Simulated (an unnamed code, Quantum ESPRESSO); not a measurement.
# Calculated records

### Complex bands of MgO, rock salt type, lattice constant set to 4.302 Å

The structure is cubic, space group Fm-3m (No. 225). Conventional cell: a = 4.302 Å, b = 4.302 Å, c = 4.302 Å, α = 90.00°, β = 90.00°, γ = 90.00°. Mg has 6 O at 2.15 Å nearest. O has 6 Mg at 2.15 Å nearest. Farther neighbours and most contacts between anions are not listed.

```yaml
method: plane-wave DFT, PBEsol, GBRV ultrasoft pseudopotentials (and 2 further levels or steps)
program: Quantum ESPRESSO 7.5 and the unnamed code
settings_of_one_run: cutoff 40 Ry, fixed occupations, nbnd 20, SCF threshold 1.00e-9 Ry, gbrv-pbesol-1.5 potentials, 8×8×6 k-mesh
notes: A semilocal gap is too small, often by a third to a half and by more in narrow-gap crystals, so real barriers decay faster.
gap_on_the_scf_mesh: 4.08 eV
smallest_kappa_at_mid_gap_among_the_four_k_points_at_the_zone_centre: 0.298 Å⁻¹
peak_of_the_smallest_kappa_in_the_stop_band_at_the_zone_centre: 0.298 Å⁻¹
peak_of_the_smallest_kappa_in_the_stop_band_at_1_over_4_0: 0.616 Å⁻¹
energy_of_the_peak_at_the_zone_centre_over_the_highest_filled_level: 2.07 eV
peak_at_the_zone_centre_by_dft: 0.296 Å⁻¹
```

With a gap of 4.08 eV on the mesh, the smallest κ at mid-gap among the four k points, at the zone centre is 0.298 Å⁻¹ (PBEsol, GBRV ultrasoft). For a barrier with the Fermi level at mid-gap the slowest state found, at the zone centre, loses a factor of ten in probability every 3.9 Å or so.

Wall times in the study that this comes from, which may hold more runs than are used here (PBEsol, MgO, 4 atoms), on shared hosts:

| program | run | k-mesh | cutoff | hardware | wall time |
| --- | --- | --- | --- | --- | --- |
| unnamed code | SCF and transmission | 8×8×6 | 420 eV | 2 threads of Arm Neoverse N1 | 16 s |

Each time is that of one step. Some steps read the files of earlier runs, which need not all be listed here.

[Logs are printed without paths, hosts, clocks, repeated set-up lines and the standing remarks that a program may print on its own settings, such as how far it seeks lower states.]

[Hosts, paths, dates, database ids (printed as entryN), source tags and the programs' standing remarks are cut or masked in the printed files.]

[Maps of the electrostatic potential energy from the unnamed code leave out the sawtooth potential of an applied field or a dipole correction, so their vacuum need not be flat; planar profiles and work functions include it.]
